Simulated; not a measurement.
# Mo2NO2 MXene bilayer (AA) in a perpendicular field, part 2 of 3

What dipole does a perpendicular field induce in the Mo2NO2 MXene bilayer (AA)? A positive field points along +c.

Plane-wave DFT, PBE-D4, built-in PAW.

So far. Step 2 (Relaxation): The lattice constant a goes from 2.953 to 3.142 Å.

## Step 3: Single point, field 0, start network

A sawtooth potential applies the field, turning back in the middle of the vacuum. With the dipole correction the typed value is the field outside the slab. The induced dipole is small, so the SCF threshold is tight.

The cell differs from the one that the last finished run ended in (c 55.185 → 28.620 Å).

Contents of input.yaml:

```yaml
crystal:
  lattice:
    - [3.1419694833, 0.0, 0.0]
    - [-1.5709847417, 2.7210253905, 0.0]
    - [0.0, 0.0, 28.6200000973]
  atoms:
    - { symbol: O, position: [0.3333333333, 0.6666666667, 0.3144654077] }
    - { symbol: Mo, position: [0.6666666667, 0.3333333333, 0.3507179374] }
    - { symbol: "N", position: [0.0, 0.0, 0.3870808504] }
    - { symbol: Mo, position: [0.3333333333, 0.6666666667, 0.4235249683] }
    - { symbol: O, position: [0.6666666667, 0.3333333333, 0.459339098] }
    - { symbol: O, position: [0.3333333333, 0.6666666667, 0.540660902] }
    - { symbol: Mo, position: [0.6666666667, 0.3333333333, 0.5764750317] }
    - { symbol: "N", position: [0.0, 0.0, 0.6129191496] }
    - { symbol: Mo, position: [0.3333333333, 0.6666666667, 0.6492820626] }
    - { symbol: O, position: [0.6666666667, 0.3333333333, 0.6855345923] }
kpoints:
  mp_grid: { grid: [18, 18, 1] }
  band_path:
    path: [[0, 0, 0], [0.5, 0, 0], [0.33333333, 0.33333333, 0], [0, 0, 0]]
    npoints: 16
hamiltonian:
  xc: pbe
  dispersion: d4
scf:
  occupations: { method: fermi_dirac, width: 0.05 }
  convergence: { dr2_threshold: 1.0e-10 }
efield:
  axis: 3
  dipole_correction: true
  ramp_position: 0.97
  ramp_width: 0.06
  amplitude: 0
output:
  dos: { projected: true, e_range: [-6, 5] }
  bader: true
  write_potential: true
  write_density: true
  volumetric_format: npy
  elf: true
```

Started as:

```
$ dft run input.yaml --threads 4 --pin off --max-ram 12288MiB --backend cpu --events-out ev --progress --plain --runs-dir out
```

Numbers of over 12 decimals in the logs are rounded to 6 here.

Log:

```text
[...]
Crystal: 10 atoms, lattice volume = 244.683 Å³
Basis set: ecut = 420 eV, 4715 PW (Γ)
Bands: 55, of which v1, the nominal top of the filled ones, is band 45 counted from 1 (44 counted from 0)
Symmetry: 6 space group operations
k-points: 37 of 324 (time reversal used)
[...]
SCF iter   1: F=—  HF=-22865.440761 eV  |F-HF|=—  |Δ(HF+E_count)|=         —  Δρ=9.28e-3  dr2=3.58e-1  ethr=1.77e-3  p=0.000 e·Å  D=2.72e-13 V/Å  ΔV_dip=-0.00 eV  dr2_dipole=1.07e-6  V_vac-E_F(+/−)=6.08/6.08 eV  ⟨swp⟩=9.4  Hψ=10938  notcnv=0  defer=4
efield: sawtooth ramp at fractional position 0.9700 (set: `efield.ramp_position`, or a place that a band, a saddle search or an elastic batch's reference lends), width 0.0600; the density the first Hamiltonian is built on has a dipole p = 0.000 e·Å; the dipole correction subtracts the counter field D = 2.72e-13 V/Å, which shifts the + side's vacuum level by -0.00 eV against the − side's; the planar-averaged density in the ramp window peaks in size at 8.2e-6 e/Å³
[...]
SCF iter   2: F=—  HF=-22865.425237 eV  |F-HF|=—  |Δ(HF+E_count)|=   1.55e-2  Δρ=4.84e-3  dr2=1.17e-1  ethr=3.98e-4  p=-0.000 e·Å  D=-4.11e-5 V/Å  ΔV_dip=0.00 eV  dr2_dipole=3.67e-6  V_vac-E_F(+/−)=6.01/6.00 eV  ⟨swp⟩=2.6  Hψ=3457  notcnv=0  defer=69
[...]
SCF iter  10: F=-22865.417485 eV  HF=-22865.417485 eV  |F-HF|=1.46e-11  |Δ(HF+E_count)|=  2.11e-10  Δρ=8.36e-8  dr2=1.73e-11  ethr=1.00e-12  p=0.000 e·Å  D=2.78e-10 V/Å  ΔV_dip=-0.00 eV  dr2_dipole=4.49e-15  V_vac-E_F(+/−)=6.11/6.11 eV  ⟨swp⟩=11.1  Hψ=6060  notcnv=0
SCF 1 converged in 10 iterations: F = -22865.417485 eV  dr2 = 1.73e-11
[...]
NSCF: frozen V_eff on 49 k-points
efield: sawtooth ramp at fractional position 0.9700 (kept from the solve that this one continues, or follows in the run), width 0.0600; the density the first Hamiltonian is built on has a dipole p = 0.000 e·Å; the dipole correction subtracts the counter field D = 2.78e-10 V/Å, which shifts the + side's vacuum level by -0.00 eV against the − side's; the planar-averaged density in the ramp window peaks in size at 2.2e-7 e/Å³
[...]
SCF converged after 10 iterations
Free energy (F): -22865.417485 eV
[...]
Internal energy: -22865.368624 eV  (E = F + TS)
E sigma→0 (E₀):  -22865.393055 eV
Entropy (-TS):   -0.048861 eV (-4.886 meV/atom)
Fermi energy:    3.493061 eV
Dipole field:    D = -0.000000 V/Å  (p = -0.000000 e·Å, saw-weighted, corrected)
Work function:   Φ+ = 6.1064 eV   Φ− = 6.1063 eV
Levels:          The Fermi level and band energies are counted from a zero that moves with the ramp; work functions are not
[...]
--- Band table (eV; the first three rows and the last of 37) ---
  k-point 0: bands = [... 41 lower, 0.9877, 1.0013, 1.0013, 3.1327, 3.2059, 4.2269, 4.2269, 4.2383, ... 6 higher]
  k-point 1: bands = [... 41 lower, 1.2828, 1.3171, 1.3393, 3.0423, 3.0980, 4.2520, 4.2613, 4.3379, ... 6 higher]
  k-point 2: bands = [... 41 lower, 1.6800, 1.7250, 1.7655, 2.9516, 2.9763, 4.3446, 4.3482, 4.5364, ... 6 higher]
  k-point 36: bands = [... 41 lower, 2.5530, 2.7616, 2.7616, 2.7663, 2.7977, 4.9950, 4.9950, 5.1233, ... 6 higher]
--- Bader charges: 10 sites ---
  site symbol  charge [e]  shift [e]
     0      O     -1.0680     0.0004
     1     Mo      1.8157     0.0009
     2      N     -1.4917     0.0010
     3     Mo      1.8169     0.0010
     4      O     -1.0729     0.0005
     5      O     -1.0729     0.0005
     6     Mo      1.8169     0.0010
     7      N     -1.4917     0.0010
     8     Mo      1.8158     0.0009
     9      O     -1.0681     0.0004
  estimated error of the sums over rays = 4.5e-4 e
```

Wall time 36 s (4 threads of Intel Xeon Platinum 8488C (Sapphire Rapids), shared host); peak memory 1 GiB; 2.4 min of CPU time.

In the SCF lines HF is the Harris–Foulkes energy and dr2 the Hartree energy of the density residual, in eV; the loop may stop once dr2 is under the threshold and the program's other checks hold. Hψ counts applications of the Hamiltonian.

This step gave:

| Quantity | Value |
| --- | --- |
| energy at zero smearing | -22865.3931 eV |
| work function, upper face | 6.106 eV |
| dipole along the normal | -1.10e-7 e·Å |

Running mean over a fixed 2.5 Å (it still follows the layers) of the planar mean; the ramp of the sawtooth is left out. The electron's electrostatic potential energy less the Fermi level by z:

```csv
z (Å),electron's electrostatic potential energy less the Fermi level (eV)
3.5,6.11
4.0,6.11
4.5,6.11
5.0,6.11
5.5,6.11
6.0,6.10
6.5,6.07
7.0,5.92
7.5,4.82
8.0,2.15
8.5,-1.88
9.0,-6.94
9.5,-11.2
10.0,-13.9
10.5,-15.4
11.0,-16.5
11.5,-15.9
12.0,-14.5
12.5,-12.2
13.0,-8.49
13.5,-3.72
14.0,-0.396
14.5,-0.0801
15.0,-2.66
15.5,-7.42
16.0,-11.5
16.5,-14.1
17.0,-15.6
17.5,-16.5
18.0,-15.7
18.5,-14.3
19.0,-12.0
19.5,-8.08
20.0,-3.06
20.5,1.30
21.0,4.32
21.5,5.80
22.0,6.06
22.5,6.10
23.0,6.10
23.5,6.11
24.0,6.11
24.5,6.11
25.0,6.11
```

The density of states has structure finer than the step of the table below, so its rows give means over 0.2 eV, whole bins alone (the curve runs from -6 to 1.99 eV). Peaks (eV: height): -5.92: 25.7, -4.29: 15.6, -4.04: 14.7, 1.20: 27.2, 1.33: 22.9, 1.50: 17.3, 1.75: 19.8.

Table of density of states by energy, zero at the Fermi level; means over each step:

```csv
energy (eV),density of states (states/eV a cell)
-5.8,5.21
-5.6,5.79
-5.4,7.01
-5.2,6.52
-5.0,9.32
-4.8,6.30
-4.6,7.87
-4.4,10.5
-4.2,9.82
-4.0,9.93
-3.8,4.21
-3.6,4.20
-3.4,5.36
-3.2,7.97
-3.0,2.79
-2.8,1.28
-2.6,0.842
-2.4,0.161
-2.2,0.522
-2.0,3.94
-1.8,7.46
-1.6,4.69
-1.4,2.99
-1.2,2.48
-1.0,2.55
-0.8,4.66
-0.6,6.27
-0.4,6.55
-0.2,5.22
0.0,5.71
0.2,6.46
0.4,0
0.6,0
0.8,1.39
1.0,1.99
1.2,14.7
1.4,13.6
1.6,15.7
1.8,10.3
```

Projected DOS per atom over height of the atomic layer and energy from the Fermi level. Layers: O Mo N Mo O O Mo N Mo O from below.

Ten even steps from '_' (0.00 states/eV) to '@' (2.92 states/eV), each cell a mean:
```
__++..**____**..++__
..@@..@@____@@..@@..
__++__++____++__++__
____________________
__..__..____..__..__
__==..==____==..==__
__==__==____==__==__
..::__::....::__::..
__..__..____..__..__
__..__..____..__..__
::--__--....--__--::
____________________
____________________
..______....______..
==__..__====__..__==
::______::::______::
==......====......==
##::....++++....::##
==..__..----..__..==
--..__::++++::__..--
--..__::----::__..--
----__::::::::__----
```
Columns: height of the atomic layer (Å) from 9 to 19.6 (not evenly spaced); rows upwards: energy from the Fermi level (eV) from -5.96 to 1.96.

The electronic bands at the labelled points (eV, zero at the Fermi level):

```csv
point,band 43,band 44,band 45,band 46,band 47,band 48,band 49,band 50
Γ,-2.49,-2.49,-0.36,-0.29,0.73,0.73,0.75,0.75
halfway,-0.94,-0.91,-0.07,0.01,1.19,1.33,1.45,1.46
M,-0.17,-0.17,0.06,0.08,1.11,1.12,1.28,1.30
halfway,-0.39,-0.34,-0.28,-0.27,1.22,1.27,1.51,1.55
K,-0.73,-0.73,-0.73,-0.70,1.50,1.50,1.63,1.63
halfway,-0.91,-0.80,0.18,0.18,1.31,1.34,1.51,1.51
Γ,-2.49,-2.49,-0.36,-0.29,0.73,0.73,0.75,0.75
```

ELF in the ca plane at fractional y = 0.333, with atoms of Mo and O within 0.2 Å of it. It is the smooth field of the valence electrons, not physical close to the nuclei.

Ten even steps from '0' (0.00) to '9' (0.83), each cell a mean:
```
00000000000000000001223663332137885101125652
00000000000000000000148887321279899300168886
00000000000000000000168568421387599400278477
00000000000000000000137886321279998300158885
00000000000000000012223552332136874002224542
00000000000000000135652113532321220025642124
00000000000000000136764125642441000036753135
00000000000000000124542123532222321014532124
```
Columns run along c (16.0 Å, from fractional 0.05 to 0.61 of the cell), rows up along a (3.1 Å). Atoms in or near the plane, at fractional coordinates: Mo at (0.35, 0.67), O at (0.46, 0.67), Mo at (0.58, 0.67).

Valence density in the ca plane at fractional y = 0.333, with atoms of Mo and O within 0.2 Å of it. It is the smooth field of the valence electrons, not physical close to the nuclei.

Values in e/Å³, 5 rows by 16 columns, each cell a mean:
```
0.0 0.0 0.0 0.0 0.0 0.0 0.3 2.6 1.1 0.3 1.4 0.6 0.1 1.4 2.3 0.4
0.0 0.0 0.0 0.0 0.0 0.0 0.5 5.6 2.3 0.3 4.3 1.8 0.1 3.3 4.8 0.3
0.0 0.0 0.0 0.0 0.0 0.0 0.3 2.7 1.1 0.3 1.5 0.6 0.1 1.5 2.4 0.4
0.0 0.0 0.0 0.0 0.0 0.0 0.3 0.4 0.5 0.7 0.4 0.1 0.2 0.4 0.4 0.6
0.0 0.0 0.0 0.0 0.0 0.0 0.3 0.4 0.5 0.7 0.4 0.1 0.2 0.4 0.4 0.6
```
Columns run along c (16.0 Å, from fractional 0.09 to 0.65 of the cell), rows up along a (3.1 Å). Atoms in or near the plane, at fractional coordinates: Mo at (0.35, 0.67), O at (0.46, 0.67), Mo at (0.58, 0.67).

Electrostatic potential energy in the ca plane at fractional y = 0.333, with atoms of Mo and O within 0.2 Å of it. With pseudopotentials it is smooth inside the atoms' cores, unlike the true potential.

Values in eV, 5 rows by 16 columns, each cell a mean:
```
-19 -37  -1  -2  -9   8   0 -39 -15   0  -9   2  10  10  10  10
-37 -59  -3  -8 -38   7  -6 -61 -31   3 -32 -12  10  10  10  10
-19 -37  -1  -2 -10   8   0 -40 -16   0 -10   2  10  10  10  10
  1  -2  -4 -11   4   9   5  -2  -1 -10  -3   8   9  10  10  10
  2  -1  -4 -11   4   9   5  -1  -1 -10  -3   8   9  10  10  10
```
Columns run along c (16.0 Å, from fractional 0.32 to 0.87 of the cell; values clipped at the 3rd and 97th percentile), rows up along a (3.1 Å). Atoms in or near the plane, at fractional coordinates: Mo at (0.35, 0.67), O at (0.46, 0.67), Mo at (0.58, 0.67), O at (0.69, 0.67).

The work function of the upper face is 6.11 eV.

## Step 4: Atoms held, field 0.03 V/Å

input.yaml, as its differences from that of step 3:

```diff
@@ -32,6 +32,4 @@
   ramp_width: 0.06
-  amplitude: 0
+  amplitude: 0.03
 output:
-  dos: { projected: true, e_range: [-6, 5] }
-  bader: true
   write_potential: true
@@ -39,2 +37 @@
   volumetric_format: npy
-  elf: true
```

Log:

```text
[...]
Crystal: 10 atoms, lattice volume = 244.683 Å³
Basis set: ecut = 420 eV, 4715 PW (Γ)
Bands: 55, of which v1, the nominal top of the filled ones, is band 45 counted from 1 (44 counted from 0)
Symmetry: 6 space group operations
k-points: 37 of 324 (time reversal used)
[...]
k-point 0: bands = [... 41 lower, 0.9877, 1.0013, 1.0013, 3.1327, 3.2058, 4.2269, 4.2269, 4.2383, ... 6 higher]
  k-point 1: bands = [... 41 lower, 1.2828, 1.3171, 1.3392, 3.0422, 3.0979, 4.2520, 4.2613, 4.3378, ... 6 higher]
  k-point 2: bands = [... 41 lower, 1.6800, 1.7250, 1.7655, 2.9516, 2.9763, 4.3446, 4.3482, 4.5363, ... 6 higher]
  k-point 36: bands = [... 41 lower, 2.5531, 2.7614, 2.7619, 2.7663, 2.7977, 4.9948, 4.9952, 5.1231, ... 6 higher]
[key lines of the parts left out:]
SCF converged after 14 iterations
Free energy (F): -22865.417732 eV
Fermi energy:    3.493043 eV
Dipole field:    D = 0.012173 V/Å  (p = 0.016460 e·Å, saw-weighted, corrected)
```

Wall time 23 s (4 threads); peak memory 0.95 GiB.

The dipole is 0.0165 e·Å.

## Step 5: Atoms held, field -0.03 V/Å

input.yaml, as its differences from that of step 4:

```diff
@@ -32,3 +32,3 @@
   ramp_width: 0.06
-  amplitude: 0.03
+  amplitude: -0.03
 output:
```

Log:

```text
[...]
Crystal: 10 atoms, lattice volume = 244.683 Å³
Basis set: ecut = 420 eV, 4715 PW (Γ)
Bands: 55, of which v1, the nominal top of the filled ones, is band 45 counted from 1 (44 counted from 0)
Symmetry: 6 space group operations
k-points: 37 of 324 (time reversal used)
[...]
k-point 0: bands = [... 41 lower, 0.9877, 1.0013, 1.0013, 3.1327, 3.2058, 4.2269, 4.2269, 4.2383, ... 6 higher]
  k-point 1: bands = [... 41 lower, 1.2828, 1.3171, 1.3392, 3.0422, 3.0979, 4.2520, 4.2613, 4.3378, ... 6 higher]
  k-point 2: bands = [... 41 lower, 1.6800, 1.7250, 1.7655, 2.9516, 2.9763, 4.3446, 4.3482, 4.5363, ... 6 higher]
  k-point 36: bands = [... 41 lower, 2.5531, 2.7614, 2.7619, 2.7663, 2.7977, 4.9948, 4.9952, 5.1231, ... 6 higher]
[key lines of the parts left out:]
SCF converged after 14 iterations
Free energy (F): -22865.417732 eV
Fermi energy:    3.493043 eV
Dipole field:    D = -0.012173 V/Å  (p = -0.016460 e·Å, saw-weighted, corrected)
```

Run time: 22 s. Hardware: 4 threads; peak memory 0.95 GiB; 85 s of CPU time.

The dipole is -0.0165 e·Å.

## Step 6: Single point, field 0.15 V/Å

input.yaml, as its differences from that of step 5:

```diff
@@ -30,5 +30,5 @@
   dipole_correction: true
-  ramp_position: 0.97
-  ramp_width: 0.06
-  amplitude: -0.03
+  ramp_position: 0.9427
+  ramp_width: 0.1146
+  amplitude: 0.15
 output:
```

Log:

```text
[...]
Crystal: 10 atoms, lattice volume = 244.683 Å³
Basis set: ecut = 420 eV, 4715 PW (Γ)
Bands: 55, of which v1, the nominal top of the filled ones, is band 45 counted from 1 (44 counted from 0)
Symmetry: 6 space group operations
k-points: 37 of 324 (time reversal used)
[...]
k-point 0: bands = [... 41 lower, 0.9871, 1.0011, 1.0011, 3.1322, 3.2056, 4.2261, 4.2261, 4.2384, ... 6 higher]
  k-point 1: bands = [... 41 lower, 1.2821, 1.3170, 1.3391, 3.0417, 3.0977, 4.2511, 4.2614, 4.3372, ... 6 higher]
  k-point 2: bands = [... 41 lower, 1.6798, 1.7243, 1.7654, 2.9509, 2.9762, 4.3432, 4.3488, 4.5358, ... 6 higher]
  k-point 36: bands = [... 41 lower, 2.5532, 2.7602, 2.7625, 2.7656, 2.7976, 4.9935, 4.9955, 5.1224, ... 6 higher]
[key lines of the parts left out:]
SCF converged after 14 iterations
Free energy (F): -22865.423658 eV
Fermi energy:    3.492655 eV
Dipole field:    D = 0.060866 V/Å  (p = 0.082304 e·Å, saw-weighted, corrected)
```

Wall time 23 s (4 threads); peak memory 0.95 GiB.

The dipole is 0.0823 e·Å.

## Step 7: Single point, field 0.25 V/Å

input.yaml, as its differences from that of step 6:

```diff
@@ -32,3 +32,3 @@
   ramp_width: 0.1146
-  amplitude: 0.15
+  amplitude: 0.25
 output:
```

Log:

```text
[...]
Crystal: 10 atoms, lattice volume = 244.683 Å³
Basis set: ecut = 420 eV, 4715 PW (Γ)
Bands: 55, of which v1, the nominal top of the filled ones, is band 45 counted from 1 (44 counted from 0)
Symmetry: 6 space group operations
k-points: 37 of 324 (time reversal used)
[...]
k-point 0: bands = [... 41 lower, 0.9861, 1.0007, 1.0007, 3.1312, 3.2052, 4.2247, 4.2247, 4.2384, ... 6 higher]
  k-point 1: bands = [... 41 lower, 1.2810, 1.3168, 1.3387, 3.0407, 3.0973, 4.2496, 4.2615, 4.3360, ... 6 higher]
  k-point 2: bands = [... 41 lower, 1.6794, 1.7231, 1.7653, 2.9496, 2.9761, 4.3414, 4.3493, 4.5347, ... 6 higher]
  k-point 36: bands = [... 41 lower, 2.5528, 2.7589, 2.7627, 2.7644, 2.7974, 4.9921, 4.9953, 5.1214, ... 6 higher]
[key lines of the parts left out:]
SCF converged after 14 iterations
Free energy (F): -22865.434632 eV
Fermi energy:    3.491934 eV
Dipole field:    D = 0.101447 V/Å  (p = 0.137177 e·Å, saw-weighted, corrected)
```

It took 22 s on 4 threads; peak memory 0.94 GiB; 85 s of CPU time.

The dipole is 0.137 e·Å.

## Step 8: Single point, field -0.25 V/Å

input.yaml, as its differences from that of step 7:

```diff
@@ -32,4 +32,6 @@
   ramp_width: 0.1146
-  amplitude: 0.25
+  amplitude: -0.25
 output:
+  dos: { projected: true, e_range: [-6, 5] }
+  bader: true
   write_potential: true
@@ -37 +39,2 @@
   volumetric_format: npy
+  elf: true
```

Log:

```text
[...]
Crystal: 10 atoms, lattice volume = 244.683 Å³
Basis set: ecut = 420 eV, 4715 PW (Γ)
Bands: 55, of which v1, the nominal top of the filled ones, is band 45 counted from 1 (44 counted from 0)
Symmetry: 6 space group operations
k-points: 37 of 324 (time reversal used)
[...]
--- Bader charges: 10 sites ---
  site symbol  charge [e]  shift [e]
     0      O     -1.0600     0.0004
     1     Mo      1.8198     0.0009
     2      N     -1.4918     0.0010
     3     Mo      1.8168     0.0010
     4      O     -1.0731     0.0005
     5      O     -1.0727     0.0005
     6     Mo      1.8171     0.0010
     7      N     -1.4916     0.0010
     8     Mo      1.8117     0.0009
     9      O     -1.0761     0.0004
  estimated error of the sums over rays = 4.9e-4 e
[key lines of the parts left out:]
SCF converged after 14 iterations
Free energy (F): -22865.434632 eV
Fermi energy:    3.491934 eV
Dipole field:    D = -0.101447 V/Å  (p = -0.137177 e·Å, saw-weighted, corrected)
```

Run time: 40 s. Hardware: 4 threads; peak memory 0.97 GiB; 2.6 min of CPU time.

The dipole is -0.137 e·Å.

## Step 9: Response, atoms held

This step: plane-wave DFT, PBE-D4, built-in PAW; response to a field along the normal, atoms held.

The dipoles give the slope, and the difference of two potentials shows where the field is screened.

This step gave:

```
equivalent conductor thickness p/(ε₀AE) : 11.61 Å
distance between the outer atoms        : 10.62 Å
```

The dipole of the cell by applied field:

```csv
applied field (V/Å),dipole of the cell (e·Å)
-0.250,-0.137
-0.030,-0.0165
0.000,0
0.030,0.0165
0.150,0.0823
0.250,0.137
```

Local field over the applied field, running mean. From the potentials at -0.03 and 0.03 V/Å; running mean over 2.5 Å. The local field over applied field by z:

z (Å), local field over applied field and a bar from the least value:
```
        5      0.999 ##############################
        6      0.993 ##############################
        7      0.927 ############################
        8      0.670 ####################
        9      0.322 ##########
       10      0.083 ###
       11      0.012 
       12     -0.005 
       13      0.002 
       14      0.006 
       15      0.005 
       16     -0.002 
       17     -0.001 
       18      0.025 #
       19      0.149 #####
       20      0.452 ##############
       21      0.787 ########################
       22      0.968 #############################
       23      0.997 ##############################
       24      1.000 ##############################
```

The induced electron density oscillates, so the rows of the table below give means over windows of 1 Å about each position, cut where the curve ends. Its maxima inside the range that stand out by 2 % of the span (Å: e/Å³ per V/Å): 8.3: 0.00366, 9.2: 0.00223, 10.0: 7.5e-4, 11.0: 5.1e-4, 12.1: 1.7e-4, 16.1: 1.3e-4, 17.0: 3.2e-4, 18.2: 8.3e-5, 18.9: 6.7e-5, 19.7: -0.00176. Its minima: 8.9: 0.00176, 9.7: -6.7e-5, 10.4: -8.3e-5, 11.6: -3.2e-4, 12.5: -1.3e-4, 16.5: -1.7e-4, 17.6: -5.1e-4, 18.6: -7.5e-4, 19.4: -0.00223, 20.3: -0.00366.

Electrons, planar mean, per unit field. Induced electron density against z; means over each step:

```csv
z (Å),induced electron density (e/Å³ per V/Å)
5,2.4e-6
6,3.5e-5
7,4.1e-4
8,0.00253
9,0.00209
10,3.2e-4
11,2.4e-4
12,-7.3e-5
13,-5.2e-5
14,-3.4e-5
15,6.3e-5
16,1.3e-5
17,4.2e-5
18,-2.8e-4
19,-8.9e-4
20,-0.00275
21,-0.00149
22,-1.7e-4
23,-1.3e-5
24,-9.0e-7
```

By hand: between -0.03 and 0.03 V/Å the dipole changes by 0.03292 e·Å, a slope of 0.5487 e·Å²/V. A perfect conductor of thickness t has p = ε₀AEt, so t = 180.95 × 0.5487 / 8.549 = 11.61 Å (e/ε₀ = 180.95 V·Å, A in Å²).

The induced dipole is that of a conductor 11.61 Å thick.

(Continued in part 3 of 3.)

[Logs are printed without paths, hosts, clocks, repeated set-up lines and the standing remarks that a program may print on its own settings, such as how far it seeks lower states.]

[Hosts, paths, dates, database ids (printed as entryN), source tags and the programs' standing remarks are cut or masked in the printed files.]

[Maps of the electrostatic potential energy from the program leave out the sawtooth potential of an applied field or a dipole correction, so their vacuum need not be flat; planar profiles and work functions include it.]

[The density of states shown here was stored with 400 of the rows of the run's finer table, so its peaks can read low, often by over a quarter, or be missed, and its means over a window can be off by a tenth or more.]
